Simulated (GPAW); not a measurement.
## LiBr (honeycomb monolayer): sheet polarisability

Wanted: the sheet polarisability of LiBr (honeycomb monolayer), with cost.

Calculated with GPAW 26.7.0; LDA and many-body steps on it, plane waves.

### 1. The structure

The cell holds 2 atoms: 1 Li and 1 Br. Its edges and angles: a = 4.156 Å, b = 4.156 Å, c = 11.400 Å, α = 90.0°, β = 90.0°, γ = 120.0°. Vacuum lies along c.

Coordinates:

```cif
data_structure
_symmetry_space_group_name_H-M 'P 1'
_symmetry_Int_Tables_number 1
_cell_length_a 4.1555
_cell_length_b 4.1555
_cell_length_c 11.4000
_cell_angle_alpha 90.000
_cell_angle_beta 90.000
_cell_angle_gamma 120.000
_cell_volume 170.49
loop_
_atom_site_label
_atom_site_type_symbol
_atom_site_fract_x
_atom_site_fract_y
_atom_site_fract_z
_atom_site_occupancy
Li1 Li 0.33333 0.66667 0.49850 1
Br2 Br 0.66667 0.33333 0.50150 1
```

The structure was relaxed with LDA. The runs that relaxed it are not among those shown.

### 2. Empty states on the mesh, 18×18×1 mesh, 226 bands

This step: GPAW 26.7.0; DFT, LDA, plane waves, PAW.

The sums over transitions need many empty states on a uniform mesh; this step solves for them.

Contents of run.py:

```python
import json
import numpy as np
from gpaw.mpi import world
from gpaw import GPAW

calc = GPAW('gs.gpw').fixed_density(kpts={'size': (18, 18, 1), 'gamma': True},
    nbands=263,
    convergence={'bands': 226},
    txt='nscf.txt')
calc.write('full.gpw', mode='all')
res = {}
kpts = calc.get_ibz_k_points()
res['kpts'] = kpts
res['eigenvalues'] = [calc.get_eigenvalues(kpt=k) for k in range(len(kpts))]
res['n_electrons'] = calc.get_number_of_electrons()

if world.rank == 0:
    with open('result.json', 'w') as f:
        json.dump(res, f, default=lambda x: x.tolist())
```

Run with:

```console
$ mpirun -n 4 gpaw python run.py
```

Numbers of over 12 decimals in the logs are rounded to 6 here.

The log of the run:

```text
Diagonalizing LCAO Hamiltonian
Converting LCAO to pw mode
convergence criteria:
- Maximum integral of absolute [eigenst]ate change: 4e-08 eV^2 / valence electron
maximum number of iterations: 100

SCF iterations
|iter     |     time |      energy | eigst |  dens |
|iter:   1|  |             | +5.06 |       |
|iter:   2|  |             | +3.84 |       |
|iter:   3|  |             | +2.73 |       |
[...]
|iter:  15|  |             | -6.88 |       |
|iter:  16|  |             | -7.18 |       |
|iter:  17|  |             | -7.52c|       |
SCF steps: 17
  __  _  _
 | _ |_)|_||  |
 |__||  | ||/\| - 26.7.0

Input parameters:
  mode=PW(ecut=600.0),
  convergence={'bands': 226},
  gpts=array([24, 24, 70]),
  kpts=MonkhorstPack(size=(18, 18, 1), gamma=True),
  maxiter=100,
  nbands=263,
  occupations=Occupations(name='fermi-dirac', width=0.001, fixmagmom=False),
  parallel={},
  xc=XC(name='LDA')
# Writing to full.gpw (mode='all')
  [... matrices ...]

timing:  # [seconds]
  Total: 0.757  # ━━━━━━━━━━━━━━━━━━━━━━━━━━━━━━━━━━━━━━━━━━━━━━━━━━━━━━━━━━━
```

Run time: 9.6 min. Hardware: 4 MPI ranks of Arm Neoverse V1, shared host; peak memory 2 GiB.

This step gave:

```
gap                                                           : 5.247 eV
k of the valence top                                          : 0.3333, 0.3333, 0
k of the conduction bottom                                    : 0, 0, 0
least direct gap                                              : 5.397 eV
k points computed                                             : 37
lowest point of the top converged band, above the valence top : 70.6176 eV
```

On this mesh the gap is 5.247 eV.

### 3. RPA response

The response function is computed on a frequency grid, with local fields up to the given cutoff.

This step: linear response, RPA, on LDA, plane waves, PAW.

Contents of run.py:

```python
import json
import numpy as np
from gpaw.mpi import world
from gpaw.response.df import DielectricFunction

df = DielectricFunction('full.gpw',
    ecut=50,
    nbands=226,
    eta=0.2,
    frequencies={'type': 'nonlinear', 'domega0': 0.05, 'omega2': 10.0},
    intraband=False,
    truncation='2D',
    txt='df.txt')
res = {'optical': {}, 'eels': []}
for d in 'x':
    y0, y = df.get_polarizability(direction=d, xc='RPA', filename=None)
    res['optical'][d] = [y0.real, y0.imag, y.real, y.imag]
res['w'] = df.get_frequencies()
for q_c in [[0.0555555556, 0, 0], [0.2222222222, 0, 0], [0.5, 0, 0], [0.7777777778, 0, 0], [1.2222222222, 0, 0]]:
    res['eels'].append(df.get_eels_spectrum(q_c=q_c, xc='RPA', filename=None))

if world.rank == 0:
    with open('result.json', 'w') as f:
        json.dump(res, f, default=lambda x: x.tolist())
```

Run with:

```console
$ mpirun -n 4 gpaw python run.py
```

The log of the run:

```text
Using integrator: PointIntegrator
NonLinearFrequencyDescriptor(from 0.000 to 87.042 eV, 379 points)
Nonperiodic BCs:  [False False  True]
Using integrator: PointIntegrator
NonLinearFrequencyDescriptor(from 0.000 to 87.042 eV, 379 points)
Nonperiodic BCs:  [False False  True]

Calculating chi0 body with:
    Ground state adapter containing:
    Number of spins: 1
    Number of kpoints: 324
    Number of irreducible kpoints: 37
    Number of completely occupied states: 4
    Number of partially occupied states: 4
    Occupied states memory: 2.4609375 M / cpu

    Linear response parametrization:
    q_c: [0.0, 0.0, 0.0]
    Number of frequency points: 379
    Planewave cutoff: 50.0
    Number of bands: 226
    Number of planewaves: 139
    Broadening (eta): 0.2
    comm.size: 4
    kncomm.size: 4
    blockcomm.size: 1

    Memory estimate of potentially large arrays:
        chi0_wGG: 111.734909 M / cpu
Integrating chi0 body.

Symmetries of q_c:
    Direct symmetries (Uq -> q): 6
    Indirect symmetries (TUq -> q): 6
In total 12 allowed symmetries.

  [... matrices ...]
37 groups of equivalent kpoints. 88.580247% reduction.

Integral kind: spectral function

Calculating chi0 optical extensions with:
    Ground state adapter containing:
    Number of spins: 1
    Number of kpoints: 324
    Number of irreducible kpoints: 37
    Number of completely occupied states: 4
    Number of partially occupied states: 4
    Occupied states memory: 2.4609375 M / cpu

    Linear response parametrization:
    Number of frequency points: 379
    Planewave cutoff: 50.0
    Number of bands: 226
    Number of planewaves: 139
    Broadening (eta): 0.2
Integrating chi0 head and wings.

Symmetries of q_c:
    Direct symmetries (Uq -> q): 6
    Indirect symmetries (TUq -> q): 6
In total 12 allowed symmetries.

  [... matrices ...]
37 groups of equivalent kpoints. 88.580247% reduction.

Integral kind: spectral function wings

Calculating chi0 body with:
    Ground state adapter containing:
    Number of spins: 1
    Number of kpoints: 324
    Number of irreducible kpoints: 37
    Number of completely occupied states: 4
    Number of partially occupied states: 4
    Occupied states memory: 2.4609375 M / cpu

    Linear response parametrization:
    q_c: [0.0555555556, 0.0, 0.0]
    Number of frequency points: 379
    Planewave cutoff: 50.0
    Number of bands: 226
    Number of planewaves: 143
    Broadening (eta): 0.2
    comm.size: 4
    kncomm.size: 4
    blockcomm.size: 1

    Memory estimate of potentially large arrays:
        chi0_wGG: 118.258224 M / cpu
Integrating chi0 body.

Symmetries of q_c:
    Direct symmetries (Uq -> q): 2
    Indirect symmetries (TUq -> q): 0
In total 2 allowed symmetries.

  [... matrices ...]
171 groups of equivalent kpoints. 47.222222% reduction.

Integral kind: spectral function

[... 4 further calls ...]
```

The job ended after 3.5 min (4 MPI ranks; peak memory 2.5 GiB).

Numbers from this step:

```
static polarisability of the sheet (Å) : 0.4208
the same without local fields          : 0.5742
```

The static value is 0.42.

The Im polarisability of the sheet has structure finer than the step of the table below, so its rows give means over 2 eV, whole bins alone (the curve runs from 0 to 39.8 eV). Peaks (eV: height): xx, no local fields 7.2: 1.66, 9.0: 1.47; xx, local fields 7.2: 0.996, 9.2: 0.789, 16.6: 0.352.

RPA, broadening 0.2 eV. Im polarisability of the sheet against photon energy; means over each step:

| photon energy (eV) | xx, no local fields (Å) | xx, local fields (Å) |
| --- | --- | --- |
| 2 | 0.00799 | 0.00538 |
| 4 | 0.0336 | 0.0233 |
| 6 | 0.509 | 0.323 |
| 8 | 1.28 | 0.806 |
| 10 | 1.03 | 0.697 |
| 12 | 0.449 | 0.417 |
| 14 | 0.248 | 0.207 |
| 16 | 0.263 | 0.237 |
| 18 | 0.106 | 0.174 |
| 20 | 0.0743 | 0.118 |
| 22 | 0.0490 | 0.0823 |
| 24 | 0.0380 | 0.0728 |
| 26 | 0.0265 | 0.0616 |
| 28 | 0.0177 | 0.0457 |
| 30 | 0.0153 | 0.0362 |
| 32 | 0.0116 | 0.0398 |
| 34 | 0.00767 | 0.0269 |
| 36 | 0.00631 | 0.0213 |
| 38 | 0.00443 | 0.0142 |

### 4. RPA response, local-field cutoff (18×18×1 mesh, 226 bands, screening to 5 eV, broadening 0.2 eV)

Changes to run.py since step 3:

```diff
@@ -6,3 +6,3 @@
 df = DielectricFunction('full.gpw',
-    ecut=50,
+    ecut=5,
     nbands=226,
@@ -18,3 +18,3 @@
 res['w'] = df.get_frequencies()
-for q_c in [[0.0555555556, 0, 0], [0.2222222222, 0, 0], [0.5, 0, 0], [0.7777777778, 0, 0], [1.2222222222, 0, 0]]:
+for q_c in [[0.5, 0, 0]]:
     res['eels'].append(df.get_eels_spectrum(q_c=q_c, xc='RPA', filename=None))
```

Run with:

```console
$ mpirun -n 4 gpaw python run.py
```

The log of the run:

```text
Using integrator: PointIntegrator
NonLinearFrequencyDescriptor(from 0.000 to 87.042 eV, 379 points)
Nonperiodic BCs:  [False False  True]
Using integrator: PointIntegrator
NonLinearFrequencyDescriptor(from 0.000 to 87.042 eV, 379 points)
Nonperiodic BCs:  [False False  True]

Calculating chi0 body with:
    Ground state adapter containing:
    Number of spins: 1
    Number of kpoints: 324
    Number of irreducible kpoints: 37
    Number of completely occupied states: 4
    Number of partially occupied states: 4
    Occupied states memory: 2.4609375 M / cpu

    Linear response parametrization:
    q_c: [0.0, 0.0, 0.0]
    Number of frequency points: 379
    Planewave cutoff: 5.0
    Number of bands: 226
    Number of planewaves: 5
    Broadening (eta): 0.2
    comm.size: 4
    kncomm.size: 4
    blockcomm.size: 1

    Memory estimate of potentially large arrays:
        chi0_wGG: 0.144577 M / cpu
Integrating chi0 body.

Symmetries of q_c:
    Direct symmetries (Uq -> q): 6
    Indirect symmetries (TUq -> q): 6
In total 12 allowed symmetries.

  [... matrices ...]
37 groups of equivalent kpoints. 88.580247% reduction.

Integral kind: spectral function

Calculating chi0 optical extensions with:
    Ground state adapter containing:
    Number of spins: 1
    Number of kpoints: 324
    Number of irreducible kpoints: 37
    Number of completely occupied states: 4
    Number of partially occupied states: 4
    Occupied states memory: 2.4609375 M / cpu

    Linear response parametrization:
    Number of frequency points: 379
    Planewave cutoff: 5.0
    Number of bands: 226
    Number of planewaves: 5
    Broadening (eta): 0.2
Integrating chi0 head and wings.

Symmetries of q_c:
    Direct symmetries (Uq -> q): 6
    Indirect symmetries (TUq -> q): 6
In total 12 allowed symmetries.

  [... matrices ...]
37 groups of equivalent kpoints. 88.580247% reduction.

Integral kind: spectral function wings

Calculating chi0 body with:
    Ground state adapter containing:
    Number of spins: 1
    Number of kpoints: 324
    Number of irreducible kpoints: 37
    Number of completely occupied states: 4
    Number of partially occupied states: 4
    Occupied states memory: 2.4609375 M / cpu

    Linear response parametrization:
    q_c: [0.5, 0.0, 0.0]
    Number of frequency points: 379
    Planewave cutoff: 5.0
    Number of bands: 226
    Number of planewaves: 6
    Broadening (eta): 0.2
    comm.size: 4
    kncomm.size: 4
    blockcomm.size: 1

    Memory estimate of potentially large arrays:
        chi0_wGG: 0.208191 M / cpu
Integrating chi0 body.

Symmetries of q_c:
    Direct symmetries (Uq -> q): 2
    Indirect symmetries (TUq -> q): 2
In total 4 allowed symmetries.

  [... matrices ...]
91 groups of equivalent kpoints. 71.913580% reduction.

Integral kind: spectral function
```

The job ended after 40 s (4 MPI ranks; peak memory 1.6 GiB; 2.7 min of CPU time).

Numbers from this step:

| Property | Result |
| --- | --- |
| static polarisability of the sheet (Å) | 0.5742 |
| the same without local fields | 0.5742 |

The static value is 0.57.

The Im polarisability of the sheet has structure finer than the step of the table below, so its rows give means over 2 eV, whole bins alone (the curve runs from 0 to 39.8 eV). Peaks (eV: height): xx, no local fields 7.2: 1.66, 9.0: 1.47; xx, local fields 7.2: 1.66, 9.0: 1.47.

RPA, broadening 0.2 eV. Im polarisability of the sheet against photon energy; means over each step:

| photon energy (eV) | xx, no local fields (Å) | xx, local fields (Å) |
| --- | --- | --- |
| 2 | 0.00799 | 0.00799 |
| 4 | 0.0336 | 0.0336 |
| 6 | 0.509 | 0.509 |
| 8 | 1.28 | 1.28 |
| 10 | 1.03 | 1.03 |
| 12 | 0.449 | 0.449 |
| 14 | 0.248 | 0.248 |
| 16 | 0.263 | 0.263 |
| 18 | 0.106 | 0.106 |
| 20 | 0.0743 | 0.0743 |
| 22 | 0.0490 | 0.0490 |
| 24 | 0.0380 | 0.0380 |
| 26 | 0.0265 | 0.0265 |
| 28 | 0.0177 | 0.0177 |
| 30 | 0.0153 | 0.0153 |
| 32 | 0.0116 | 0.0116 |
| 34 | 0.00767 | 0.00767 |
| 36 | 0.00631 | 0.00631 |
| 38 | 0.00443 | 0.00443 |

### 5. RPA response, fewer bands (18×18×1 mesh, 9 bands, screening to 50 eV, broadening 0.2 eV)

Changes to run.py since step 4:

```diff
@@ -6,4 +6,4 @@
 df = DielectricFunction('full.gpw',
-    ecut=5,
-    nbands=226,
+    ecut=50,
+    nbands=9,
     eta=0.2,
@@ -18,3 +18,3 @@
 res['w'] = df.get_frequencies()
-for q_c in [[0.5, 0, 0]]:
+for q_c in []:
     res['eels'].append(df.get_eels_spectrum(q_c=q_c, xc='RPA', filename=None))
```

Run with:

```console
$ mpirun -n 4 gpaw python run.py
```

The log of the run:

```text
Using integrator: PointIntegrator
NonLinearFrequencyDescriptor(from 0.000 to 22.515 eV, 234 points)
Nonperiodic BCs:  [False False  True]
Using integrator: PointIntegrator
NonLinearFrequencyDescriptor(from 0.000 to 22.515 eV, 234 points)
Nonperiodic BCs:  [False False  True]

Calculating chi0 body with:
    Ground state adapter containing:
    Number of spins: 1
    Number of kpoints: 324
    Number of irreducible kpoints: 37
    Number of completely occupied states: 4
    Number of partially occupied states: 4
    Occupied states memory: 2.4609375 M / cpu

    Linear response parametrization:
    q_c: [0.0, 0.0, 0.0]
    Number of frequency points: 234
    Planewave cutoff: 50.0
    Number of bands: 9
    Number of planewaves: 139
    Broadening (eta): 0.2
    comm.size: 4
    kncomm.size: 4
    blockcomm.size: 1

    Memory estimate of potentially large arrays:
        chi0_wGG: 68.986725 M / cpu
Integrating chi0 body.

Symmetries of q_c:
    Direct symmetries (Uq -> q): 6
    Indirect symmetries (TUq -> q): 6
In total 12 allowed symmetries.

  [... matrices ...]
37 groups of equivalent kpoints. 88.580247% reduction.

Integral kind: spectral function

Calculating chi0 optical extensions with:
    Ground state adapter containing:
    Number of spins: 1
    Number of kpoints: 324
    Number of irreducible kpoints: 37
    Number of completely occupied states: 4
    Number of partially occupied states: 4
    Occupied states memory: 2.4609375 M / cpu

    Linear response parametrization:
    Number of frequency points: 234
    Planewave cutoff: 50.0
    Number of bands: 9
    Number of planewaves: 139
    Broadening (eta): 0.2
Integrating chi0 head and wings.

Symmetries of q_c:
    Direct symmetries (Uq -> q): 6
    Indirect symmetries (TUq -> q): 6
In total 12 allowed symmetries.

  [... matrices ...]
37 groups of equivalent kpoints. 88.580247% reduction.

Integral kind: spectral function wings
```

It took 5.4 s on 4 MPI ranks; peak memory 1.5 GiB; 21 s of CPU time.

This step gave:

| Property | Result |
| --- | --- |
| static polarisability of the sheet (Å) | 0.3733 |
| the same without local fields | 0.4365 |

(Continued in part 2 of 2.)

[Paths, hosts, dates, memory and timing lines, banners, echoed tables and standing remarks are left out of the program output.]

[Logs are printed without paths, hosts, clocks, repeated set-up lines and the standing remarks that a program may print on its own settings, such as how far it seeks lower states.]

[Runs of the session that timed out or met a known fault of the program may be left out.]

[Hosts, paths, dates, database ids (printed as entryN), source tags and the programs' standing remarks are cut or masked in the printed files.]
